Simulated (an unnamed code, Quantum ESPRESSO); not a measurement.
# SnTe [001], rock salt: uniaxial strain and lateral response

The c axis is held at a set length while the cell relaxes sideways. How do the lateral strain and the stress follow? The strained cell has c along the load; unstrained it is a = 4.4124 Å, b = 4.4124 Å, c = 6.2401 Å, α = 90.00°, β = 90.00°, γ = 90.00°, with 4 atoms. The symmetry of the cell is held, so distortions that would lower it, which this phase may prefer, aren't tested.

Calculated with Quantum ESPRESSO 7.5, PBEsol, GBRV 1.5 ultrasoft potentials, cutoff 680 eV, Fermi–Dirac smearing 0.02 eV, k-mesh 6×6×5, no spin polarisation, no spin-orbit coupling.

Relaxed positions at 0 %:

```
atom       x       y       z
  Te  0.0000  0.0000  0.5000
  Te  0.5000  0.5000  0.0000
  Sn  0.0000  0.0000  0.0000
  Sn  0.5000  0.5000  0.5000
```

| ε_c (%) | a (Å) | c (Å) | ε_a (%) | σ (GPa, tension positive) |
| --- | --- | --- | --- | --- |
| −3 | 4.4147 | 6.0529 | 0.052 | −5.32 |
| −1 | 4.4129 | 6.1776 | 0.012 | −1.62 |
| 0 | 4.4122 | 6.2401 | −0.005 | −0.03 |
| 1 | 4.4105 | 6.3025 | −0.043 | 1.33 |
| 2 | 4.4093 | 6.3648 | −0.070 | 2.56 |
| 3 | 4.4083 | 6.4272 | −0.093 | 3.63 |

**Question.** Fit both responses and give the free strain and the stress at −2 %, a row left out above.

Least squares with y = y0 + y1 ε + y2 ε² (ε in %) gives ε_a = −0.012 + (−0.0249) ε + (−0.0011) ε² and σ = −0.05 + (1.489) ε + (−0.089) ε² GPa. The linear terms put the ratio of free to applied strain at −0.025 and the Young modulus at 149 GPa. The rows at ±1 % alone give −0.027 and 148 GPa, so higher orders enter the wide fit.

At −2 % the free strain comes out as 0.034 %. The run itself gives 0.031 %, so the estimate misses by 0.003 %; the fitted rows themselves lie up to 0.007 % off the law.

The stress comes out as −3.38 GPa. The run itself gives −3.36 GPa, so the estimate misses by 0.02 GPa; the fitted rows themselves lie up to 0.02 GPa off the law.

Along a cube axis ν = C12/(C11 + C12) and Y = (C11 − C12)(C11 + 2C12)/(C11 + C12), so C11 = Y(1 − ν)/[(1 + ν)(1 − 2ν)] = 149 GPa and C12 = 4 GPa.

The negative ε² term means that the crystal stiffens in compression and softens in tension.

The same fit over all rows at other levels or in other programs gives the strain ratio = −0.023 with PBEsol (unnamed code).

Wall times in the study that this comes from, which may hold more runs than are used here (PBEsol, SnTe), on shared hosts:

| program | run | atoms | k-mesh | cutoff | hardware | runs | wall time |
| --- | --- | --- | --- | --- | --- | --- | --- |
| unnamed code | cell relaxation | 2 | 8×8×8 | 600 eV | 4 threads of Arm Neoverse V1 | 1 | 4.1 s |
| unnamed code | cell relaxation and bands | 4 | 6×6×5 | 600 eV | 4 threads of Arm Neoverse V1 | 7 | 15 to 22 s each |

[Logs are printed without paths, hosts, clocks, repeated set-up lines and the standing remarks that a program may print on its own settings, such as how far it seeks lower states.]
